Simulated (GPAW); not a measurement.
## O/Cu(110): work function by functional and basis

Aim: the work function of both faces of O/Cu(110), and its spread over functionals and bases.

Program: GPAW 26.7.0. Level of theory: GPAW, PAW setups; slab in vacuum, relaxation, in the first sound run; inputs show where later runs differ. Results are calculated unless marked as measured.

### Step 1. Starting point

The cell holds 6 atoms: 5 Cu and 1 O. Its edges and angles: a = 3.610 Å, b = 2.553 Å, c = 25.085 Å, α = 90.0°, β = 90.0°, γ = 90.0°. Vacuum lies along c.

### Step 2. Relaxing the atoms

Forces are removed first; all later runs use this geometry. The lowest 3 atoms are held at bulk positions and keep their forces.

File run.py:

```python
import json
import numpy as np
from ase import Atoms
from ase.constraints import FixAtoms
from ase.optimize import BFGS
from gpaw import GPAW, PW

slab = Atoms(
    ['Cu', 'Cu', 'Cu', 'Cu', 'Cu', 'O'],
    positions=[
        [0.00000, 0.00000, 9.00000],
        [1.80500, 1.27633, 10.27633],
        [0.00000, 0.00000, 11.55266],
        [1.80500, 1.27633, 12.82898],
        [0.00000, 0.00000, 14.10531],
        [0.00000, 0.00000, 16.08531]],
    cell=[[3.61, 0.0, 0.0], [0.0, 2.55266, 0.0], [0.0, 0.0, 25.08531]],
    pbc=[True, True, False])

slab.calc = GPAW(mode=PW(500), xc='PBE', kpts={'size': (9, 12, 1), 'gamma': True},
                 occupations={'name': 'fermi-dirac', 'width': 0.1}, nbands='160%',
                 convergence={'density': 1e-05}, maxiter=200,
                 poissonsolver={'dipolelayer': 'xy'},
                 symmetry={'tolerance': 1e-3, 'extra_ids': [1, 1, 1, 0, 0, 0]}, txt='slab.txt')
result = {}
slab.set_constraint(FixAtoms([0, 1, 2]))
path = []
opt = BFGS(slab, maxstep=0.2)
opt.attach(lambda: path.append((slab.get_potential_energy(), slab.positions.tolist(), slab.get_forces().tolist())))
result['relaxed'] = bool(opt.run(fmax=0.03, steps=40))
result['path'] = path
energy = slab.get_potential_energy()
fermi = slab.calc.get_fermi_level()
v = slab.calc.get_electrostatic_potential().mean((0, 1)) - fermi
n = slab.calc.get_pseudo_density().mean((0, 1))
L = slab.cell[2, 2]
z = np.arange(len(v)) * L / len(v)
low, high = slab.positions[:, 2].min(), slab.positions[:, 2].max()
below, above = np.interp([low - 6.8, high + 6.8], z, v)
slopes = [np.interp(x, z, np.gradient(v, z)) for x in (low - 6.8, high + 6.8)]
eps = np.array([[slab.calc.get_eigenvalues(k, s) for k in range(len(slab.calc.get_ibz_k_points()))]
                for s in range(slab.calc.get_number_of_spins())]) - fermi
top, bottom = eps[eps < 0].max(), eps[eps > 0].min()
dipole = slab.get_dipole_moment()[2]
print(f'energy {energy:.4f} eV, Fermi level {fermi:.4f} eV, dipole {dipole:.5f} e A')
print(f'potential 6.8 A off the faces, from the Fermi level: lower {below:.4f} eV, upper {above:.4f} eV')
print(f'slope of the potential there: lower {slopes[0]:.5f}, upper {slopes[1]:.5f} eV/A')
print(f'nearest levels on the mesh: {top:.4f} and {bottom:.4f} eV')
print('magnetic moment', round(slab.get_magnetic_moment(), 3))
result.update(energy=energy, fermi=fermi, dipole=dipole, below=below, above=above, slopes=slopes, edges=[top, bottom],
              z=z.tolist(), v=v.tolist(), n=n.tolist(), positions=slab.positions.tolist(),
              forces=slab.get_forces(apply_constraint=False).tolist(), moments=slab.get_magnetic_moments().tolist())
json.dump(result, open('result.json', 'w'))
```

Started as:

```bash
$ OMP_NUM_THREADS=1 OPENBLAS_NUM_THREADS=1 python run.py
```

The log of the run:

```text
Step          Energy          fmax
BFGS:    0      -20.043873        2.327480
BFGS:    1      -20.187545        2.091145
BFGS:    2      -19.683423        8.461719
BFGS:    3      -20.321888        1.503220
BFGS:    4      -20.373586        0.950895
BFGS:    5      -20.393618        0.526058
BFGS:    6      -20.397438        0.138891
BFGS:    7      -20.398172        0.121756
BFGS:    8      -20.402771        0.090616
BFGS:    9      -20.402938        0.068656
BFGS:   10      -20.403266        0.082260
BFGS:   11      -20.403684        0.114695
BFGS:   12      -20.404460        0.130116
BFGS:   13      -20.405135        0.094785
BFGS:   14      -20.405804        0.070079
BFGS:   15      -20.406323        0.016075
energy -20.3323 eV, Fermi level -2.5995 eV, dipole -0.23645 e A
potential 6.8 A off the faces, from the Fermi level: lower 4.3234 eV, upper 8.9645 eV
slope of the potential there: lower -0.00004, upper 0.00012 eV/A
nearest levels on the mesh: -0.0235 and 0.0018 eV
magnetic moment 0.0
```

Run time: 74 min. Hardware: 1 thread of Arm Neoverse V1, shared host; peak memory 0.41 GiB.

This run has no spin polarisation, although Cu can carry a moment.

Step by step:

```csv
step,energy less that of the first step (eV),largest force (eV/Å)
1,0.0000,2.3275
2,-0.1443,2.0911
3,0.3542,8.4617
4,-0.2794,1.5032
5,-0.3316,0.9509
6,-0.3523,0.5261
7,-0.3559,0.1389
8,-0.3567,0.1218
9,-0.3616,0.0906
10,-0.3617,0.0687
11,-0.3620,0.0823
12,-0.3624,0.1147
13,-0.3632,0.1301
14,-0.3639,0.0948
15,-0.3646,0.0701
16,-0.3653,0.0161
```

The atoms that moved most (Å):

```csv
atom,dx,dy,dz,length
O6,0.000,0.000,-0.230,0.230
Cu5,0.000,0.000,0.016,0.016
Cu4,0.000,0.000,0.012,0.012
```

The relaxed structure:

```xyz
6
Lattice="3.6100 0.0000 0.0000 0.0000 2.5527 0.0000 0.0000 0.0000 25.0853" Properties=species:S:1:pos:R:3
Cu    0.0000    0.0000    9.0000
Cu    1.8050    1.2763   10.2763
Cu    0.0000    0.0000   11.5527
Cu    1.8050    1.2763   12.8413
Cu    0.0000    0.0000   14.1215
O     0.0000    0.0000   15.8552
```

This step gave:

| Item | Value |
| --- | --- |
| dipole along the normal | -0.2365 e·Å |
| levels nearest the Fermi level on the mesh | -0.02348, 0.001782 eV from the Fermi level |
| upper work function | 8.965 eV |
| lower work function | 4.323 eV |

The electrostatic potential energy of an electron (without an applied field's), less the Fermi level, planar mean oscillates, so the rows of the table below give means over windows of 0.5 Å about each position, cut where the curve ends. Its maxima inside the range that stand out by 2 % of the span (Å: eV): 9.66: -5.04, 10.87: -5.36, 12.17: -5.02, 13.47: -5.25, 15.24: 4.03, 23.97: 8.97. Its minima: 9.01: -10.5, 10.31: -11.1, 11.52: -11.1, 12.82: -11.1, 14.12: -10.5, 15.89: -3.64.

Table of electrostatic potential energy of an electron (without an applied field's), less the Fermi level, planar mean by z; means over each step:

```csv
z (Å),"electrostatic potential energy of an electron (without an applied field's), less the Fermi level, planar mean (eV)"
0.0,5.80
0.5,4.46
1.0,4.32
1.5,4.32
2.0,4.32
2.5,4.32
3.0,4.32
3.5,4.32
4.0,4.32
4.5,4.32
5.0,4.32
5.5,4.32
6.0,4.31
6.5,4.27
7.0,4.14
7.5,3.70
8.0,2.16
8.5,-3.14
9.0,-9.57
9.5,-6.15
10.0,-8.46
10.5,-9.12
11.0,-6.18
11.5,-10.3
12.0,-6.67
12.5,-7.70
13.0,-9.62
13.5,-5.94
14.0,-9.51
14.5,-4.66
15.0,2.77
15.5,1.29
16.0,-0.863
16.5,6.85
17.0,8.66
17.5,8.92
18.0,8.96
18.5,8.96
19.0,8.96
19.5,8.96
20.0,8.96
20.5,8.96
21.0,8.96
21.5,8.96
22.0,8.96
22.5,8.96
23.0,8.96
23.5,8.96
24.0,8.96
24.5,8.92
```

The pseudo valence density, planar mean oscillates, so the rows of the table below give means over windows of 1.3 Å about each position, cut where the curve ends. Its maxima inside the range that stand out by 2 % of the span (Å: e/Å³): 8.9: 1.45, 10.2: 1.53, 11.5: 1.55, 12.8: 1.56, 14.1: 1.53, 15.8: 0.698. Its minima: 9.7: 0.461, 11.0: 0.465, 12.3: 0.467, 13.6: 0.465, 15.1: 0.188.

Pseudo valence density, planar mean against z; means over each step:

z (Å), pseudo valence density, planar mean (e/Å³) and a bar:
```
     4.55       0.00 
     5.85       0.00 
     7.15       0.01 
     8.45       0.56 ##################
     9.75       0.94 ##############################
    11.05       0.94 ##############################
    12.35       0.93 ##############################
    13.65       0.92 #############################
    14.95       0.40 #############
    16.25       0.38 ############
    17.55       0.01 
    18.85       0.00
```

The relaxation lowered the energy of the cell by 0.365 eV (energies extrapolated to zero smearing; the optimiser's log prints free energies). The largest force left on a free atom is 0.016 eV/Å.

### Step 3. The slab's potential

With the geometry fixed, the planar mean of the potential gives the vacuum level on each side.

This step: GPAW, PAW setups; slab in vacuum (GPAW 26.7.0).

run.py: that of step 2 with these lines changed.

```diff
@@ -3,4 +3,2 @@
 from ase import Atoms
-from ase.constraints import FixAtoms
-from ase.optimize import BFGS
 from gpaw import GPAW, PW
@@ -13,5 +11,5 @@
         [0.00000, 0.00000, 11.55266],
-        [1.80500, 1.27633, 12.82898],
-        [0.00000, 0.00000, 14.10531],
-        [0.00000, 0.00000, 16.08531]],
+        [1.80500, 1.27633, 12.84128],
+        [-0.00000, -0.00000, 14.12147],
+        [-0.00000, -0.00000, 15.85516]],
     cell=[[3.61, 0.0, 0.0], [0.0, 2.55266, 0.0], [0.0, 0.0, 25.08531]],
@@ -23,10 +21,4 @@
                  poissonsolver={'dipolelayer': 'xy'},
-                 symmetry={'tolerance': 1e-3, 'extra_ids': [1, 1, 1, 0, 0, 0]}, txt='slab.txt')
+                 symmetry={'tolerance': 1e-3}, txt='slab.txt')
 result = {}
-slab.set_constraint(FixAtoms([0, 1, 2]))
-path = []
-opt = BFGS(slab, maxstep=0.2)
-opt.attach(lambda: path.append((slab.get_potential_energy(), slab.positions.tolist(), slab.get_forces().tolist())))
-result['relaxed'] = bool(opt.run(fmax=0.03, steps=40))
-result['path'] = path
 energy = slab.get_potential_energy()
```

The log of the run:

```text
energy -20.3323 eV, Fermi level -2.5995 eV, dipole -0.23642 e A
potential 6.8 A off the faces, from the Fermi level: lower 4.3235 eV, upper 8.9645 eV
slope of the potential there: lower -0.00005, upper 0.00013 eV/A
nearest levels on the mesh: -0.0235 and 0.0017 eV
magnetic moment 0.0
```

The job ended after 5.4 min (1 thread; peak memory 0.4 GiB).

This step gave:

- dipole along the normal: -0.2364 e·Å
- levels nearest the Fermi level on the mesh: -0.02352, 0.001743 eV from the Fermi level
- upper work function: 8.964 eV

The electrostatic potential energy of an electron (without an applied field's), less the Fermi level, planar mean oscillates, so the rows of the table below give means over windows of 1 Å about each position, cut where the curve ends. Its maxima inside the range that stand out by 2 % of the span (Å: eV): 9.7: -5.04, 10.9: -5.36, 12.2: -5.02, 13.5: -5.25, 15.2: 4.03, 24.0: 8.97. Its minima: 9.0: -10.5, 10.3: -11.1, 11.5: -11.1, 12.8: -11.1, 14.1: -10.5, 15.9: -3.64.

Table of electrostatic potential energy of an electron (without an applied field's), less the Fermi level, planar mean by z; means over each step:

z (Å), electrostatic potential energy of an electron (without an applied field's), less the Fermi level, planar mean (eV) and a bar from the least value:
```
        0        5.2 ########################
        1        4.3 ######################
        2        4.3 ######################
        3        4.3 ######################
        4        4.3 ######################
        5        4.3 ######################
        6        4.3 ######################
        7        4.1 ######################
        8        1.7 ##################
        9       -7.8 #
       10       -8.2 #
       11       -7.5 ##
       12       -7.5 ##
       13       -8.6 
       14       -8.1 #
       15        1.7 ##################
       16        0.9 ################
       17        8.5 #############################
       18        9.0 ##############################
       19        9.0 ##############################
       20        9.0 ##############################
       21        9.0 ##############################
       22        9.0 ##############################
       23        9.0 ##############################
       24        9.0 ##############################
```

The pseudo valence density, planar mean oscillates, so the rows of the table below give means over windows of 1.3 Å about each position, cut where the curve ends. Its maxima inside the range that stand out by 2 % of the span (Å: e/Å³): 8.9: 1.45, 10.2: 1.53, 11.5: 1.55, 12.8: 1.56, 14.1: 1.53, 15.8: 0.698. Its minima: 9.7: 0.461, 11.0: 0.465, 12.3: 0.467, 13.6: 0.465, 15.1: 0.188.

Table of pseudo valence density, planar mean by z; means over each step:

z (Å), pseudo valence density, planar mean (e/Å³) and a bar:
```
     4.55       0.00 
     5.85       0.00 
     7.15       0.01 
     8.45       0.56 ##################
     9.75       0.94 ##############################
    11.05       0.94 ##############################
    12.35       0.93 ##############################
    13.65       0.92 #############################
    14.95       0.40 #############
    16.25       0.38 ############
    17.55       0.01 
    18.85       0.00
```

Force by atom:

```csv
atom,x (eV/Å),y (eV/Å),z (eV/Å),size
Cu1,0.000,0.000,0.273,0.273
Cu2,0.000,0.000,-0.475,0.475
Cu3,0.000,0.000,0.173,0.173
Cu4,0.000,0.000,-0.007,0.007
Cu5,0.000,0.000,-0.017,0.017
O6,0.000,0.000,0.003,0.003
```

The potential is flat to 1.3e-4 eV/Å where it is read, so the vacuum is wide enough.

### Step 4. Self-consistent run: xc = "RPBE"

The same geometry under RPBE, to see how far the functional moves the levels against the vacuum.

run.py: that of step 3 with these lines changed.

```diff
@@ -17,3 +17,3 @@
 
-slab.calc = GPAW(mode=PW(500), xc='PBE', kpts={'size': (9, 12, 1), 'gamma': True},
+slab.calc = GPAW(mode=PW(500), xc='RPBE', kpts={'size': (9, 12, 1), 'gamma': True},
                  occupations={'name': 'fermi-dirac', 'width': 0.1}, nbands='160%',
```

The log of the run:

```text
energy -17.8424 eV, Fermi level -2.4504 eV, dipole -0.23978 e A
potential 6.8 A off the faces, from the Fermi level: lower 4.1439 eV, upper 8.8508 eV
slope of the potential there: lower -0.00004, upper 0.00012 eV/A
nearest levels on the mesh: -0.0221 and 0.0031 eV
magnetic moment 0.0
```

The job ended after 5.9 min (1 thread; peak memory 0.4 GiB).

This step gave:

| Quantity | Value |
| --- | --- |
| dipole along the normal | -0.2398 e·Å |
| levels nearest the Fermi level on the mesh | -0.02213, 0.003123 eV from the Fermi level |
| upper work function | 8.851 eV |
| lower work function | 4.144 eV |

The electrostatic potential energy of an electron (without an applied field's), less the Fermi level, planar mean oscillates, so the rows of the table below give means over windows of 1 Å about each position, cut where the curve ends. Its maxima inside the range that stand out by 2 % of the span (Å: eV): 9.7: -5.21, 10.9: -5.52, 12.2: -5.18, 13.5: -5.42, 15.2: 3.86, 24.0: 8.85. Its minima: 9.0: -10.7, 10.3: -11.2, 11.5: -11.3, 12.8: -11.2, 14.1: -10.7, 15.9: -3.76.

The electrostatic potential energy of an electron (without an applied field's), less the Fermi level, planar mean by z; means over each step:

z (Å), electrostatic potential energy of an electron (without an applied field's), less the Fermi level, planar mean (eV) and a bar from the least value:
```
        0        5.0 #######################
        1        4.1 ######################
        2        4.1 ######################
        3        4.1 ######################
        4        4.1 ######################
        5        4.1 ######################
        6        4.1 ######################
        7        3.9 ######################
        8        1.5 #################
        9       -8.0 #
       10       -8.3 #
       11       -7.6 ##
       12       -7.7 ##
       13       -8.7 
       14       -8.2 #
       15        1.5 #################
       16        0.8 ################
       17        8.4 #############################
       18        8.8 ##############################
       19        8.8 ##############################
       20        8.8 ##############################
       21        8.8 ##############################
       22        8.9 ##############################
       23        8.9 ##############################
       24        8.9 ##############################
```

The pseudo valence density, planar mean oscillates, so the rows of the table below give means over windows of 1.3 Å about each position, cut where the curve ends. Its maxima inside the range that stand out by 2 % of the span (Å: e/Å³): 8.9: 1.46, 10.2: 1.53, 11.5: 1.56, 12.8: 1.56, 14.1: 1.53, 15.8: 0.698. Its minima: 9.7: 0.460, 11.0: 0.463, 12.3: 0.466, 13.6: 0.464, 15.1: 0.187.

Pseudo valence density, planar mean against z; means over each step:

```csv
z (Å),"pseudo valence density, planar mean (e/Å³)"
4.55,2.8e-5
5.85,5.5e-4
7.15,0.0124
8.45,0.565
9.75,0.939
11.05,0.941
12.35,0.932
13.65,0.916
14.95,0.401
16.25,0.379
17.55,0.00640
18.85,4.9e-5
```

Force by atom:

```csv
atom,x (eV/Å),y (eV/Å),z (eV/Å),size
Cu1,0.000,0.000,0.022,0.022
Cu2,0.000,0.000,-0.524,0.524
Cu3,0.000,0.000,0.175,0.175
Cu4,0.000,0.000,0.035,0.035
Cu5,0.000,0.000,-0.135,0.135
O6,0.000,0.000,0.377,0.377
```

The upper face's work function is 8.851 eV, against 8.964 eV in the first plane-wave PBE run at this geometry.

### Step 5. Self-consistent run: xc = "LDA"

The same geometry under LDA, to see how far the functional moves the levels against the vacuum.

run.py: that of step 4 with these lines changed.

```diff
@@ -17,3 +17,3 @@
 
-slab.calc = GPAW(mode=PW(500), xc='RPBE', kpts={'size': (9, 12, 1), 'gamma': True},
+slab.calc = GPAW(mode=PW(500), xc='LDA', kpts={'size': (9, 12, 1), 'gamma': True},
                  occupations={'name': 'fermi-dirac', 'width': 0.1}, nbands='160%',
```

The log of the run:

```text
energy -25.1352 eV, Fermi level -2.9559 eV, dipole -0.23337 e A
potential 6.8 A off the faces, from the Fermi level: lower 4.6745 eV, upper 9.2557 eV
slope of the potential there: lower -0.00004, upper 0.00014 eV/A
nearest levels on the mesh: -0.0043 and 0.0064 eV
magnetic moment 0.0
```

Run time: 5.7 min. Hardware: 1 thread; peak memory 0.41 GiB.

Numbers from this step:

| Quantity | Value |
| --- | --- |
| dipole along the normal | -0.2334 e·Å |
| levels nearest the Fermi level on the mesh | -0.004260, 0.006386 eV from the Fermi level |
| upper work function | 9.256 eV |
| lower work function | 4.675 eV |

The electrostatic potential energy of an electron (without an applied field's), less the Fermi level, planar mean oscillates, so the rows of the table below give means over windows of 0.5 Å about each position, cut where the curve ends. Its maxima inside the range that stand out by 2 % of the span (Å: eV): 9.66: -4.58, 10.87: -4.88, 12.17: -4.55, 13.47: -4.78, 15.24: 4.43, 23.97: 9.26. Its minima: 9.01: -10.1, 10.31: -10.7, 11.52: -10.7, 12.82: -10.6, 14.12: -10.1, 15.89: -3.36.

The electrostatic potential energy of an electron (without an applied field's), less the Fermi level, planar mean by z; means over each step:

```csv
z (Å),"electrostatic potential energy of an electron (without an applied field's), less the Fermi level, planar mean (eV)"
0.0,6.13
0.5,4.81
1.0,4.67
1.5,4.67
2.0,4.67
2.5,4.67
3.0,4.67
3.5,4.67
4.0,4.67
4.5,4.67
5.0,4.67
5.5,4.67
6.0,4.66
6.5,4.63
7.0,4.50
7.5,4.07
8.0,2.55
8.5,-2.75
9.0,-9.17
9.5,-5.70
10.0,-8.01
10.5,-8.67
11.0,-5.71
11.5,-9.82
12.0,-6.21
12.5,-7.25
13.0,-9.18
13.5,-5.47
14.0,-9.06
14.5,-4.19
15.0,3.22
15.5,1.62
16.0,-0.594
16.5,7.13
17.0,8.96
17.5,9.21
18.0,9.25
18.5,9.25
19.0,9.25
19.5,9.25
20.0,9.25
20.5,9.25
21.0,9.25
21.5,9.26
22.0,9.26
22.5,9.26
23.0,9.26
23.5,9.26
24.0,9.26
24.5,9.21
```

The upper face's work function is 9.256 eV, against 8.964 eV in the first plane-wave PBE run at this geometry.

### Step 6. Self-consistent run: xc = "revPBE"

The same geometry under revPBE, to see how far the functional moves the levels against the vacuum.

run.py: that of step 5 with these lines changed.

```diff
@@ -17,3 +17,3 @@
 
-slab.calc = GPAW(mode=PW(500), xc='LDA', kpts={'size': (9, 12, 1), 'gamma': True},
+slab.calc = GPAW(mode=PW(500), xc='revPBE', kpts={'size': (9, 12, 1), 'gamma': True},
                  occupations={'name': 'fermi-dirac', 'width': 0.1}, nbands='160%',
```

The log of the run:

```text
energy -18.2754 eV, Fermi level -2.4691 eV, dipole -0.23853 e A
potential 6.8 A off the faces, from the Fermi level: lower 4.1632 eV, upper 8.8457 eV
slope of the potential there: lower -0.00005, upper 0.00012 eV/A
nearest levels on the mesh: -0.0231 and 0.0021 eV
magnetic moment 0.0
```

Run time: 5.4 min. Hardware: 1 thread; peak memory 0.41 GiB.

This step gave:

- dipole along the normal: -0.2385 e·Å
- levels nearest the Fermi level on the mesh: -0.02315, 0.002083 eV from the Fermi level
- upper work function: 8.846 eV
- lower work function: 4.163 eV

The upper face's work function is 8.846 eV, against 8.964 eV in the first plane-wave PBE run at this geometry.

[end of part 1 of 2]

[Logs are printed without paths, hosts, clocks, repeated set-up lines and the standing remarks that a program may print on its own settings, such as how far it seeks lower states.]

[Hosts, paths, dates, database ids (printed as entryN), source tags and the programs' standing remarks are cut or masked in the printed files.]
